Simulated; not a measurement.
# Barriers and T(E) in SiC/Be2C/ZrN, part 5 of 5

Aim: where the metal's Fermi level sits in the semiconductor's gap in SiC/Be2C/ZrN, and what the stack passes. The semiconductor is SiC zinc blende(111), undoped, with its far face capped by hydrogen, and the metal is ZrN rock salt(111), with Be2C fluorite(111) between them (whole trilayers). After relaxation the nearest pair at the metal is Zr–Be at 2.57 Å, at a slant. The common net has a side of 3.079 Å, which strains the semiconductor by -0.6 %, the layer between by +0.6 % and the metal by -5.3 %, against typed lattice constants near PBE's. The first steps treat the bulk crystals alone.

PBE DFT, plane waves, PAW files (the session's first sound run).

So far. Step 7 (The contact's transmission, atomic planes in the …): The semiconductor's channels close between -0.95 and +0.45 eV. In the worse lead the potential repeats within 54 meV, which the program flags as too much for a lead, so the metal lead, which has this step, is on the short side. At one or more of this run's solves the program warned of density in the dipole ramp over its bound, where dipole, forces and levels can be off.

## Step 9: The same cell, other settings

This step: PBE DFT, plane waves, PAW files; ballistic transmission by layer matching between semi-infinite leads; changed: output.transmission.temperature = 77.0, output.transmission.leads = null.

System of this step: SiC/Be2C/ZrN. The cell holds 34 atoms: 9 C, 7 Si, 4 Be, 7 Zr, 6 N and 1 H. Cell: a = 3.079 Å, b = 3.079 Å, c = 55.324 Å, α = 90.0°, β = 90.0°, γ = 120.0°. Regions: left electrode, 14 atoms (7 C and 7 Si); barrier, 6 atoms (4 Be and 2 C); right electrode, 13 atoms (7 Zr and 6 N). Vacuum lies along c.

This run repeats an earlier one, its twin (the mis run, 6 atomic planes between the electrodes), with two settings changed (output.transmission.leads, output.transmission.temperature; files written aside). It is meant to test whether the program finds a usable lead, or takes the one named and how the leads' temperature enters. Where the input is shown as a difference, that is against the step before, not the twin.

Contents of input.yaml:

```yaml
crystal:
  lattice:
    - [3.079, 0.0, 0.0]
    - [-1.5395, 2.6664922183, 0.0]
    - [0.0, 0.0, 55.3238867503]
  atoms:
    - { symbol: C, position: [0.66666667, 0.33333333, 0.1464105376] }
    - { symbol: Si, position: [0.0, 0.0, 0.1579120368] }
    - { symbol: C, position: [0.0, 0.0, 0.1921712585] }
    - { symbol: Si, position: [0.33333333, 0.66666667, 0.2036727578] }
    - { symbol: C, position: [0.33333333, 0.66666667, 0.2379319795] }
    - { symbol: Si, position: [0.66666667, 0.33333333, 0.2494334787] }
    - { symbol: C, position: [0.66666667, 0.33333333, 0.2836927005] }
    - { symbol: Si, position: [0.0, 0.0, 0.2951941997] }
    - { symbol: C, position: [0.0, 0.0, 0.3294534214] }
    - { symbol: Si, position: [0.33333333, 0.66666667, 0.3409549207] }
    - { symbol: C, position: [0.33333333, 0.66666667, 0.3752141424] }
    - { symbol: Si, position: [0.66666667, 0.33333333, 0.3867156416] }
    - { symbol: C, position: [0.66666667, 0.33333333, 0.4210436566] }
    - { symbol: Si, position: [0.0, 0.0, 0.432397286] }
    - { symbol: Be, position: [0.33333333, 0.66666667, 0.4735306647] }
    - { symbol: C, position: [0.66666667, 0.33333333, 0.4859765192] }
    - { symbol: Be, position: [0.0, 0.0, 0.4940875445] }
    - { symbol: Be, position: [0.66666667, 0.33333333, 0.5188191958] }
    - { symbol: C, position: [0.0, 0.0, 0.5330914334] }
    - { symbol: Be, position: [0.33333333, 0.66666667, 0.5390136601] }
    - { symbol: Zr, position: [0.66666667, 0.33333333, 0.5725399928] }
    - { symbol: "N", position: [0.0, 0.0, 0.5977903772] }
    - { symbol: Zr, position: [0.33333333, 0.66666667, 0.6231592342] }
    - { symbol: "N", position: [0.66666667, 0.33333333, 0.6481905483] }
    - { symbol: Zr, position: [0.0, 0.0, 0.6732218624] }
    - { symbol: "N", position: [0.33333333, 0.66666667, 0.6982531765] }
    - { symbol: Zr, position: [0.66666667, 0.33333333, 0.7232844905] }
    - { symbol: "N", position: [0.0, 0.0, 0.7483158046] }
    - { symbol: Zr, position: [0.33333333, 0.66666667, 0.7733471187] }
    - { symbol: "N", position: [0.66666667, 0.33333333, 0.7983784327] }
    - { symbol: Zr, position: [0.0, 0.0, 0.8234097468] }
    - { symbol: "N", position: [0.33333333, 0.66666667, 0.8484410609] }
    - { symbol: Zr, position: [0.66666667, 0.33333333, 0.8734723749] }
    - { symbol: H, position: [0.66666667, 0.33333333, 0.1265276251] }
kpoints:
  mp_grid: { grid: [12, 12, 1] }
scf:
  occupations: { method: fermi_dirac, width: 0.1 }
  max_iter: 150
hamiltonian:
  xc: pbe
efield:
  axis: 3
  dipole_correction: true
output:
  transmission:
    kmesh: [18, 18]
    e_range: [-2.5, 2.5]
    de: 0.05
    temperature: 77.0
  dos: { projected: true, e_range: [-6, 5], de: 0.05 }
  write_potential: true
  write_density: true
  volumetric_format: npy
```

Command:

```
$ dft run input.yaml --threads 4 --pin off --max-ram 16384MiB --backend cpu --events-out ev --progress --plain --runs-dir out
```

Numbers of over 12 decimals in the logs are rounded to 6 here.

Log:

```text
[...]
Crystal: 34 atoms, lattice volume = 454.216 Å³
Basis set: ecut = 420 eV, 8861 PW (Γ)
Bands: 128, of which v1, the nominal top of the filled ones, is band 94 counted from 1 (93 counted from 0)
Symmetry: 6 space group operations
[...]
k-points: 19 of 144 (time reversal used)
[...]
SCF iter   1: F=—  HF=-38708.280875 eV  |F-HF|=—  |Δ(HF+E_count)|=         —  Δρ=1.25e-2  dr2=8.63e1  ethr=1.77e-3  p=-0.189 e·Å  D=-7.53e-2 V/Å  ΔV_dip=4.17 eV  dr2_dipole=1.06e2  V_vac-E_F(+/−)=5.60/1.50 eV  ⟨swp⟩=9.7  Hψ=14083  notcnv=0  defer=103
[...]
SCF iter  14: F=-38707.604838 eV  HF=-38707.604838 eV  |F-HF|=5.71e-8  |Δ(HF+E_count)|=   1.51e-8  Δρ=1.50e-6  dr2=5.61e-8  ethr=5.35e-11  p=-0.055 e·Å  D=-2.21e-2 V/Å  ΔV_dip=1.22 eV  dr2_dipole=1.40e-8  V_vac-E_F(+/−)=4.48/3.28 eV  ⟨swp⟩=19.6  Hψ=10428  notcnv=0
[...]
SCF 1 converged in 14 iterations: F = -38707.604838 eV  dr2 = 5.61e-8
[...]
transmission: 452 of 4514 steps passed
transmission: 903 of 4514 steps passed
[...]
transmission: 4514 of 4514 steps passed
[...]
SCF converged after 14 iterations
Free energy (F): -38707.604838 eV
[...]
Internal energy: -38707.377930 eV  (E = F + TS)
E sigma→0 (E₀):  -38707.491384 eV
Entropy (-TS):   -0.226908 eV (-6.674 meV/atom)
Fermi energy:    9.697399 eV
Dipole field:    D = -0.022004 V/Å  (p = -0.055234 e·Å, saw-weighted, corrected)
Work function:   Φ+ = 4.4781 eV (in doubt: plateau slope 1.7e-1 eV/Å)   Φ− = 3.2863 eV
[...]
--- Band table (eV; the first three rows and the last of 19) ---
  k-point 0: bands = [... 90 lower, 9.0507, 9.4253, 9.7813, 9.7813, 9.9501, 10.1359, 10.1359, 10.1603, ... 30 higher]
  k-point 1: bands = [... 90 lower, 9.0003, 9.3245, 9.6619, 9.8835, 9.9705, 10.0683, 10.2246, 10.2807, ... 30 higher]
  k-point 2: bands = [... 90 lower, 8.6507, 9.0282, 9.4567, 9.7855, 10.0015, 10.2701, 10.3952, 10.5291, ... 30 higher]
  k-point 18: bands = [... 90 lower, 9.5442, 9.6781, 10.7456, 10.7466, 10.7734, 10.8075, 10.8825, 10.9497, ... 30 higher]
--- Transmission ---
  basis      : 73 plane waves across, 86 finite elements along
  points     : 37, standing for a mesh of 18 x 18
[...]
channels       : 0.000000e0 a spin
[...]
slowest decay  : 0.1699 /Å at (0.5000, 0.0000)
[...]
channels       : 1.074074e0 a spin
[...]
slowest decay  : 0.0606 /Å at (0.3333, 0.2778)
  junction   : crystal 0 to crystal 1, 16.96 to 39.83 Å
    transmission   : 0.000000e0 a spin
[...]
junction   : crystal 0 to crystal 0, 16.96 to 69.75 Å
    transmission   : 0.000000e0 a spin
[...]
junction   : crystal 1 to crystal 0, 42.60 to 69.75 Å
    transmission   : 0.000000e0 a spin
[...]
junction   : crystal 1 to crystal 1, 42.60 to 95.16 Å
    transmission   : 2.883359e-14 a spin
[...]
```

Wall time 5.3 min (4 threads of Arm Neoverse V1, shared host); peak memory 2.3 GiB; 18 min of CPU time.

This number moved little. The mean transmission between -2.50 and +2.50 eV is 0.0252 against 0.0252 in the twin: no change within 1 %, at 1.5 times the CPU time.

## Step 10: Summary of results

```
valence edge of the semiconductor lead against the Fermi level, 6 planes     : -0.90 eV
conduction edge of the semiconductor lead against the Fermi level, 6 planes  : +0.45 eV
valence edge of the semiconductor lead against the Fermi level, 9 planes     : -0.95 eV
conduction edge of the semiconductor lead against the Fermi level, 9 planes  : +0.45 eV
valence edge of the semiconductor lead against the Fermi level, 12 planes    : -0.95 eV
conduction edge of the semiconductor lead against the Fermi level, 12 planes : +0.45 eV
```

In words: The metal's Fermi level lies in the gap of the semiconductor, 0.45 eV under the first conduction channel and 0.90 eV over the last valence one, as read in the lead, away from the contact; bands can bend on the way there. The edges are read from the typed mesh and energy grid, to 0.05 eV at best. Adding 6 atomic planes to the layer under the metal moves the conduction edge by +0.00 eV, about one grid step or less. The semiconductor is undoped and only a few nanometres thick, with its far face capped by hydrogen. A semilocal functional narrows gaps, and the two barriers add up to the gap, so their sum is too small. No spin-orbit coupling, phonons, disorder or image charges enter; the interfaces are ordered, one cell wide and lattice-matched by strain. Semilocal gaps are too small, which can bring a band edge of the barrier nearer to the Fermi level than it is.

[Logs are printed without paths, hosts, clocks, repeated set-up lines and the standing remarks that a program may print on its own settings, such as how far it seeks lower states.]

[Hosts, paths, dates, database ids (printed as entryN), source tags and the programs' standing remarks are cut or masked in the printed files.]
